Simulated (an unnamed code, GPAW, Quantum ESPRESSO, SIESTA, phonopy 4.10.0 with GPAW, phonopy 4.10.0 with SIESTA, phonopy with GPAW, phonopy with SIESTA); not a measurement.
# SnSe2 (P-3m1): modes at Γ in several programs, part 3 of 3

Is this structure of SnSe2 (P-3m1) stable at the zone centre, and do the programs agree?

unnamed code; DFT LDA, scalar-relativistic, plane waves, PAW (first level; the others are named where they enter).

So far. Step 8 (Relaxing the atoms, GPAW LDA dzp): Forces of 0.039 eV/Å that break the symmetry were held off by the constraint and remain in the displaced cells. Step 9 (Displaced cells, GPAW LDA dzp): The largest force components lie between 0.19 and 0.35 eV/Å.

## (10) Force constants by phonopy, GPAW LDA dzp

Level of this step: DFT LDA, scalar-relativistic, numerical atomic orbitals (dzp), GPAW PAW setups (phonopy 4.10.0 with GPAW).

Forces over shifts give the constants, symmetry fills in the rest, and the drift of the forces is removed so that the acoustic modes vanish at Γ.

Input file phonons.py:

```python
import numpy as np
import phonopy

ph = phonopy.load('phonopy_disp.yaml', produce_fc=False, is_nac=False)
f = np.load('forces.npy')
ph.forces = f - f.mean(axis=1, keepdims=True)
ph.produce_force_constants()
ph.symmetrize_force_constants()
ph.run_qpoints([[0, 0, 0]])
print('THz', np.round(ph.qpoints.frequencies[0], 3))
ph.set_irreps([0, 0, 0], degeneracy_tolerance=0.05)
ph.show_irreps()
```

Run with:

```
> python phonons.py
```

Output:

```text
THz [-0.    -0.     0.     3.828  3.828  4.535  4.535  5.92   8.207]

-------------------------------
  Irreducible representations
-------------------------------
q-point: [0. 0. 0.]
Point group: -3m
Point group at q-point: -3m

Original rotation matrices:

     1         2         3         4         5         6
 --------  --------  --------  --------  --------  --------
  1  0  0  -1  0  0   0 -1  0   0  1  0  -1  1  0   1 -1  0
  0  1  0   0 -1  0   1 -1  0  -1  1  0  -1  0  0   1  0  0
  0  0  1   0  0 -1   0  0  1   0  0 -1   0  0  1   0  0 -1

     7         8         9        10        11        12
 --------  --------  --------  --------  --------  --------
  0  1  0   0 -1  0   1 -1  0  -1  1  0  -1  0  0   1  0  0
  1  0  0  -1  0  0   0 -1  0   0  1  0  -1  1  0   1 -1  0
  0  0 -1   0  0  1   0  0 -1   0  0  1   0  0 -1   0  0  1

Transformation matrix:

 1.000  0.000  0.000
 0.000  1.000  0.000
 0.000  0.000  1.000

Rotation matrices after transformation matrix:

     E         i        C3        S6        C3        S6
 --------  --------  --------  --------  --------  --------
  1  0  0  -1  0  0   0 -1  0   0  1  0  -1  1  0   1 -1  0
  0  1  0   0 -1  0   1 -1  0  -1  1  0  -1  0  0   1  0  0
  0  0  1   0  0 -1   0  0  1   0  0 -1   0  0  1   0  0 -1

    C2'       sgd       C2'       sgd       C2'       sgd
 --------  --------  --------  --------  --------  --------
  0  1  0   0 -1  0   1 -1  0  -1  1  0  -1  0  0   1  0  0
  1  0  0  -1  0  0   0 -1  0   0  1  0  -1  1  0   1 -1  0
  0  0 -1   0  0  1   0  0 -1   0  0  1   0  0 -1   0  0  1

Character table:

  1 (  -0.000): Not found. Try adjusting tolerance value in IRREPS.
    ( 3,   0.0) ( 3, 180.0) ( 0,   0.0) ( 0,   0.0) ( 0,   0.0) ( 0,   0.0)
    ( 1, 180.0) ( 1,   0.0) ( 1, 180.0) ( 1,   0.0) ( 1, 180.0) ( 1,   0.0)

  4 (   3.828): Eg
    ( 2,   0.0) ( 2,   0.0) ( 1, 180.0) ( 1, 180.0) ( 1, 180.0) ( 1, 180.0)
    ( 0,   0.0) ( 0,   0.0) ( 0,   0.0) ( 0,   0.0) ( 0,   0.0) ( 0,   0.0)

  6 (   4.535): Eu
    ( 2,   0.0) ( 2, 180.0) ( 1, 180.0) ( 1,   0.0) ( 1, 180.0) ( 1,   0.0)
    ( 0,   0.0) ( 0,   0.0) ( 0,   0.0) ( 0,   0.0) ( 0,   0.0) ( 0,   0.0)

  8 (   5.920): A1g
    ( 1,   0.0) ( 1,   0.0) ( 1,   0.0) ( 1,   0.0) ( 1,   0.0) ( 1,   0.0)
    ( 1,   0.0) ( 1,   0.0) ( 1,   0.0) ( 1,   0.0) ( 1,   0.0) ( 1,   0.0)

  9 (   8.207): A2u
    ( 1,   0.0) ( 1, 180.0) ( 1,   0.0) ( 1, 180.0) ( 1,   0.0) ( 1, 180.0)
    ( 1, 180.0) ( 1,   0.0) ( 1, 180.0) ( 1,   0.0) ( 1, 180.0) ( 1,   0.0)
```

Worked out from the results:

| Item | Value |
| --- | --- |
| highest optical zone-centre mode (no LO-TO term) | 273.8 cm⁻¹ |
| lowest optical zone-centre mode | 127.7 cm⁻¹ |

No LO-TO term; unit eigenvectors of the mass-weighted matrix. The modes at Γ (shares of kinetic energy by element, %):

```
mode  frequency (cm⁻¹)  Sn %  Se %
   1               0.0    43    57
   2               0.0    43    57
   3               0.0    43    57
   4             127.7     0   100
   5             127.7     0   100
   6             151.3    57    43
   7             151.3    57    43
   8             197.5     0   100
   9             273.8    57    43
```

Displacements in mode 4 (127.7 cm⁻¹), the largest set to 1:
```
Sn1  0.00  0.00  0.00
Se2 -0.42 -1.00  0.00
Se3  0.42  1.00  0.00
```

Displacements in mode 8 (197.5 cm⁻¹), the largest set to 1:
```
Sn1  0.00  0.00  0.00
Se2  0.00  0.00  1.00
Se3  0.00  0.00 -1.00
```

The highest optical mode goes from 261 cm⁻¹ in the first level to 274 cm⁻¹ in the same cell.

## (11) Side by side: unnamed-code LDA and GPAW LDA dzp

Modes are matched by rank at each shared wavevector, so modes of unlike symmetry can be paired where their order differs.

Numbers from this step:

| Quantity | Value |
| --- | --- |
| root-mean-square difference | 11.62 cm⁻¹ |
| largest difference | 16.8 cm⁻¹ |

Mode numbers are those of the first run; the acoustic modes at Γ are left out. Frequencies side by side, by row:

```
q (reciprocal lattice)  mode  unnamed LDA (cm⁻¹)  GPAW LDA dzp (cm⁻¹)
                 0 0 0     4              110.9                127.7
                 0 0 0     5              110.9                127.7
                 0 0 0     6              150.2                151.3
                 0 0 0     7              150.2                151.3
                 0 0 0     8              187.8                197.5
                 0 0 0     9              261.5                273.8
```

The largest difference on the solved modes is 16.8 cm⁻¹, 6.4 % of the first level's highest frequency, between 111 and 128 cm⁻¹ as paired by rank.

## (12) Atoms to rest in the given cell, SIESTA LDA DZP

The cell is kept, and the atoms are brought to rest at this level, so that the force constants belong to its own geometry. Strictly confined atomic orbitals (DZP) keep the basis small; forces then carry an error of the basis and a ripple from the real-space grid.

This step: DFT LDA, numerical atomic orbitals (DZP), PseudoDojo norm-conserving pseudopotentials converted to PSML (SIESTA 5.4.2).

Input file relax.py:

```python
import os
import numpy as np
from ase.io import read, write
from ase.units import Rydberg
from ase.calculators.siesta import Siesta
from ase.calculators.siesta.parameters import Species
from ase.constraints import FixSymmetry
from ase.optimize import BFGS

def calculator(label):
    return Siesta(label='siesta', directory=label, command='mpirun -n 2 siesta < PREFIX.fdf > PREFIX.out', xc='PW92', basis_set='DZP',
                  energy_shift=0.01 * Rydberg, mesh_cutoff=400 * Rydberg, spin='non-polarized', pseudo_path=os.path.abspath('pseudo'), symlink_pseudos=True,
                  species=[Species(symbol=e, basis_set='DZP', pseudopotential=e + '.psml') for e in ['Sn', 'Se']],
                  fdf_arguments={'kgrid.MonkhorstPack': ['9 0 0 0.0', '0 9 0 0.0', '0 0 1 0.0'], 'SCF.DM.Tolerance': 1e-6, 'MaxSCFIterations': 200, 'SCF.MustConverge': True,
                                 'ElectronicTemperature': '0.01 eV', 'SCF.Mixer.Weight': 0.2, 'SCF.Mixer.History': 8, 'Diag.ParallelOverK': True})

atoms = read('POSCAR')
atoms.set_constraint(FixSymmetry(atoms, symprec=1e-3))
atoms.calc = calculator('relax')
opt = BFGS(atoms, trajectory='relax.traj')
if not opt.run(fmax=0.002, steps=80):
    raise RuntimeError('relaxation not converged')
print('cell', atoms.cell.cellpar().round(4), 'volume per atom', round(atoms.get_volume() / len(atoms), 4))
```

Input file POSCAR:

```
Sn Se
 1.0000000000000000
     3.7695304131100174   -0.0000000000288676    0.0000000000000000
    -1.8847652065300087    3.2645090981057585    0.0000000000000000
     0.0000000000000000    0.0000000000000000   29.9271999999999991
 Sn  Se 
   1   2
Direct
  0.0000000000000000  0.0000000000000000  0.3341441899000001
  0.3333333333333333  0.6666666666666666  0.3868853040000000
  0.6666666666666665  0.3333333333333333  0.2814030758000000
```

Run with:

```
> python relax.py
```

Output:

```text
[clock times left out]
Step          Energy          fmax
BFGS:    0    -8729.781544        0.568079
BFGS:    1    -8729.790016        0.476435
BFGS:    2    -8729.810523        0.015281
BFGS:    3    -8729.810546        0.001162
cell [  3.7695   3.7695  29.9272  90.      90.     120.    ] volume per atom 122.758
```

Relaxation path:

```
step  energy less that of the first step (eV)  largest force (eV/Å)
   1                                   0.0000                0.5681
   2                                  -0.0085                0.4764
   3                                  -0.0290                0.0153
   4                                  -0.0290                0.0012
```

The atoms that moved most (Å):

```
atom     dx     dy      dz  length
 Se2  0.000  0.000   0.052   0.052
 Se3  0.000  0.000  -0.052   0.052
```

Final coordinates:

```cif
data_structure
_symmetry_space_group_name_H-M 'P 1'
_symmetry_Int_Tables_number 1
_cell_length_a 3.7695
_cell_length_b 3.7695
_cell_length_c 29.9272
_cell_angle_alpha 90.000
_cell_angle_beta 90.000
_cell_angle_gamma 120.000
_cell_volume 368.27
loop_
_atom_site_label
_atom_site_type_symbol
_atom_site_fract_x
_atom_site_fract_y
_atom_site_fract_z
_atom_site_occupancy
Sn1 Sn 0.00000 0.00000 0.33414 1
Se2 Se 0.33333 0.66667 0.38861 1
Se3 Se 0.66667 0.33333 0.27968 1
```

The free energy falls by 9.7 meV an atom, and the optimiser's largest gradient ends at 0.001 eV/Å.

## (13) Forces on displaced atoms, SIESTA LDA DZP

In this tall cell the chosen directions point almost along c, so the in-plane shifts are only some thousandths of an Å and the in-plane and shear modes carry more noise.

Input file forces.py:

```python
import os
import numpy as np
from ase.io import read, write
from ase.units import Rydberg
from ase.calculators.siesta import Siesta
from ase.calculators.siesta.parameters import Species
from glob import glob

def calculator(label):
    return Siesta(label='siesta', directory=label, command='mpirun -n 2 siesta < PREFIX.fdf > PREFIX.out', xc='PW92', basis_set='DZP',
                  energy_shift=0.01 * Rydberg, mesh_cutoff=400 * Rydberg, spin='non-polarized', pseudo_path=os.path.abspath('pseudo'), symlink_pseudos=True,
                  species=[Species(symbol=e, basis_set='DZP', pseudopotential=e + '.psml') for e in ['Sn', 'Se']],
                  fdf_arguments={'kgrid.MonkhorstPack': ['9 0 0 0.0', '0 9 0 0.0', '0 0 1 0.0'], 'SCF.DM.Tolerance': 1e-6, 'MaxSCFIterations': 200, 'SCF.MustConverge': True,
                                 'ElectronicTemperature': '0.01 eV', 'SCF.Mixer.Weight': 0.2, 'SCF.Mixer.History': 8, 'Diag.ParallelOverK': True})

forces = []
for name in sorted(glob('POSCAR-*')):
    atoms = read(name, format='vasp')
    atoms.calc = calculator(name.replace('POSCAR', 'disp'))
    forces.append(atoms.get_forces())
    print(name, 'energy', round(atoms.get_potential_energy(), 6), 'eV  largest force', round(float(abs(forces[-1]).max()), 5), 'eV/A', flush=True)
np.save('forces.npy', np.array(forces))
```

Input file POSCAR:

```
Sn Se
 1.0000000000000000
     3.7695304076569833    0.0000000000000000    0.0000000000000000
    -1.8847652038284917    3.2645090933688587    0.0000000000000000
     0.0000000000000000    0.0000000000000000   29.9271999999999991
 Sn  Se 
   1   2
Direct
  0.0000000000000000  0.0000000000000000  0.3341442000000000
  0.3333333333333333  0.6666666666666666  0.3886130000000000
  0.6666666666666665  0.3333333333333333  0.2796754000000000
```

Input file displace.py:

```python
import phonopy
from phonopy.interface.calculator import read_crystal_structure, write_supercells_with_displacements

cell, info = read_crystal_structure('POSCAR', interface_mode='vasp')
ph = phonopy.Phonopy(cell, supercell_matrix=[1, 1, 1], primitive_matrix='P')
ph.generate_displacements(distance=0.02)
write_supercells_with_displacements('vasp', ph.supercell, ph.supercells_with_displacements)
ph.save('phonopy_disp.yaml')
print(len(ph.supercells_with_displacements), 'displaced supercells of', len(ph.supercell), 'atoms')
```

Run with:

```
> python displace.py
> python forces.py
```

Output:

```text
POSCAR-001 energy -8729.806754 eV  largest force 0.37955 eV/A
POSCAR-002 energy -8729.808595 eV  largest force 0.19372 eV/A
POSCAR-003 energy -8729.808543 eV  largest force 0.20233 eV/A
```

The largest force components lie between 0.19 and 0.38 eV/Å.

## (14) From forces to phonons, SIESTA LDA DZP

phonons.py is that of step 10.

Run with:

```
> python phonons.py
```

Output:

```text
THz [0.    0.    0.    3.742 3.742 5.16  5.16  5.686 8.297]

-------------------------------
  Irreducible representations
-------------------------------
q-point: [0. 0. 0.]
Point group: -3m
Point group at q-point: -3m

Original rotation matrices:

     1         2         3         4         5         6
 --------  --------  --------  --------  --------  --------
  1  0  0  -1  0  0   0 -1  0   0  1  0  -1  1  0   1 -1  0
  0  1  0   0 -1  0   1 -1  0  -1  1  0  -1  0  0   1  0  0
  0  0  1   0  0 -1   0  0  1   0  0 -1   0  0  1   0  0 -1

     7         8         9        10        11        12
 --------  --------  --------  --------  --------  --------
  0  1  0   0 -1  0   1 -1  0  -1  1  0  -1  0  0   1  0  0
  1  0  0  -1  0  0   0 -1  0   0  1  0  -1  1  0   1 -1  0
  0  0 -1   0  0  1   0  0 -1   0  0  1   0  0 -1   0  0  1

Transformation matrix:

 1.000  0.000  0.000
 0.000  1.000  0.000
 0.000  0.000  1.000

Rotation matrices after transformation matrix:

     E         i        C3        S6        C3        S6
 --------  --------  --------  --------  --------  --------
  1  0  0  -1  0  0   0 -1  0   0  1  0  -1  1  0   1 -1  0
  0  1  0   0 -1  0   1 -1  0  -1  1  0  -1  0  0   1  0  0
  0  0  1   0  0 -1   0  0  1   0  0 -1   0  0  1   0  0 -1

    C2'       sgd       C2'       sgd       C2'       sgd
 --------  --------  --------  --------  --------  --------
  0  1  0   0 -1  0   1 -1  0  -1  1  0  -1  0  0   1  0  0
  1  0  0  -1  0  0   0 -1  0   0  1  0  -1  1  0   1 -1  0
  0  0 -1   0  0  1   0  0 -1   0  0  1   0  0 -1   0  0  1

Character table:

  1 (  -0.000): Not found. Try adjusting tolerance value in IRREPS.
    ( 3,   0.0) ( 3, 180.0) ( 0,   0.0) ( 0,   0.0) ( 0,   0.0) ( 0,   0.0)
    ( 1, 180.0) ( 1,   0.0) ( 1, 180.0) ( 1,   0.0) ( 1, 180.0) ( 1,   0.0)

  4 (   3.742): Eg
    ( 2,   0.0) ( 2,   0.0) ( 1, 180.0) ( 1, 180.0) ( 1, 180.0) ( 1, 180.0)
    ( 0,   0.0) ( 0,   0.0) ( 0,   0.0) ( 0,   0.0) ( 0,   0.0) ( 0,   0.0)

  6 (   5.160): Eu
    ( 2,   0.0) ( 2, 180.0) ( 1, 180.0) ( 1,   0.0) ( 1, 180.0) ( 1,   0.0)
    ( 0,   0.0) ( 0,   0.0) ( 0,   0.0) ( 0,   0.0) ( 0,   0.0) ( 0,   0.0)

  8 (   5.686): A1g
    ( 1,   0.0) ( 1,   0.0) ( 1,   0.0) ( 1,   0.0) ( 1,   0.0) ( 1,   0.0)
    ( 1,   0.0) ( 1,   0.0) ( 1,   0.0) ( 1,   0.0) ( 1,   0.0) ( 1,   0.0)

  9 (   8.297): A2u
    ( 1,   0.0) ( 1, 180.0) ( 1,   0.0) ( 1, 180.0) ( 1,   0.0) ( 1, 180.0)
    ( 1, 180.0) ( 1,   0.0) ( 1, 180.0) ( 1,   0.0) ( 1, 180.0) ( 1,   0.0)
```

Numbers from this step:

| Property | Result |
| --- | --- |
| highest optical zone-centre mode (no LO-TO term) | 276.8 cm⁻¹ |
| lowest optical zone-centre mode | 124.8 cm⁻¹ |

No LO-TO term; unit eigenvectors of the mass-weighted matrix. Modes at Γ, with each element's share of the kinetic energy:

```
mode  frequency (cm⁻¹)  Sn %  Se %
   1               0.0    43    57
   2               0.0    43    57
   3               0.0    43    57
   4             124.8     0   100
   5             124.8     0   100
   6             172.1    57    43
   7             172.1    57    43
   8             189.7     0   100
   9             276.7    57    43
```

The highest optical mode goes from 261 cm⁻¹ in the first level to 277 cm⁻¹ in the same cell.

## (15) The two compared: unnamed-code LDA and SIESTA LDA DZP

Modes are paired by rank here, not by symmetry.

Worked out from the results:

| Quantity | Value |
| --- | --- |
| root-mean-square difference | 16.26 cm⁻¹ |
| largest difference | 21.92 cm⁻¹ |

Mode numbers are those of the first run; the acoustic modes at Γ are left out. Frequencies side by side, by row:

```
q (reciprocal lattice)  mode  unnamed LDA (cm⁻¹)  SIESTA LDA DZP (cm⁻¹)
                 0 0 0     4              110.9                  124.8
                 0 0 0     5              110.9                  124.8
                 0 0 0     6              150.2                  172.1
                 0 0 0     7              150.2                  172.1
                 0 0 0     8              187.8                  189.7
                 0 0 0     9              261.5                  276.8
```

The largest difference on the solved modes is 21.9 cm⁻¹, 8.4 % of the first level's highest frequency, between 150 and 172 cm⁻¹ as paired by rank.

## (16) All levels side by side

Results are set side by side.

Optical modes at the zone centre, no LO-TO term. Levels:

```
         level  volume (Å³/atom)  highest (cm⁻¹)  median (cm⁻¹)  lowest optical (cm⁻¹)  imaginary modes  CPU time (s)
   unnamed LDA             122.8           261.5          150.2                  110.9                0         438.8
  GPAW LDA dzp             122.8           273.8          151.3                  127.7                0             -
SIESTA LDA DZP             122.8           276.8          172.1                  124.8                0             -
```

The highest mode spans 261.5 to 276.8 cm⁻¹ over the rows.

## (17) Outcome

| Item | Value |
| --- | --- |
| space group after relaxation | P-3m1 |
| area per atom | 4.10 Å² |
| gap on the k-mesh | 0.740 eV |
| highest and lowest optical mode, unnamed-code LDA | 262 and 111 cm⁻¹ |
| highest and lowest optical mode, GPAW LDA dzp | 274 and 128 cm⁻¹ |
| highest and lowest optical mode, SIESTA LDA DZP | 277 and 125 cm⁻¹ |
| highest optical zone-centre mode (no LO-TO term) (first level) | 261.5 cm⁻¹ |

With unnamed-code LDA the optical modes of SnSe2 at the zone centre run from 111 to 261 cm⁻¹, so it is stable at Γ. In the first level's cell, GPAW LDA dzp misses unnamed-code LDA by 4.4 %, and SIESTA LDA DZP, the farthest, misses it by 6.2 % of its highest frequency (root mean square). GPAW LDA dzp and SIESTA LDA DZP stand 4.8 % apart by the same measure. Where modes are paired by rank, a crossing of modes can hide larger changes than these shares show. No phonons were obtained from Quantum ESPRESSO LDA. No row of the table has an imaginary mode at the zone centre; other wavevectors were not solved. These are harmonic frequencies at zero temperature: anharmonic shifts and linewidths and thermal expansion are left out. The sheet is repeated along c with vacuum between and no cut of the Coulomb interaction. The sheet was typed on a prototype.

[Host names and launcher messages were left out of these logs when they were recorded.]

[Logs are printed without paths, hosts, clocks, repeated set-up lines and the standing remarks that a program may print on its own settings, such as how far it seeks lower states.]

[Hosts, paths, dates, database ids (printed as entryN), source tags and the programs' standing remarks are cut or masked in the printed files.]

[This study's Quantum ESPRESSO runs used version 7.5.]
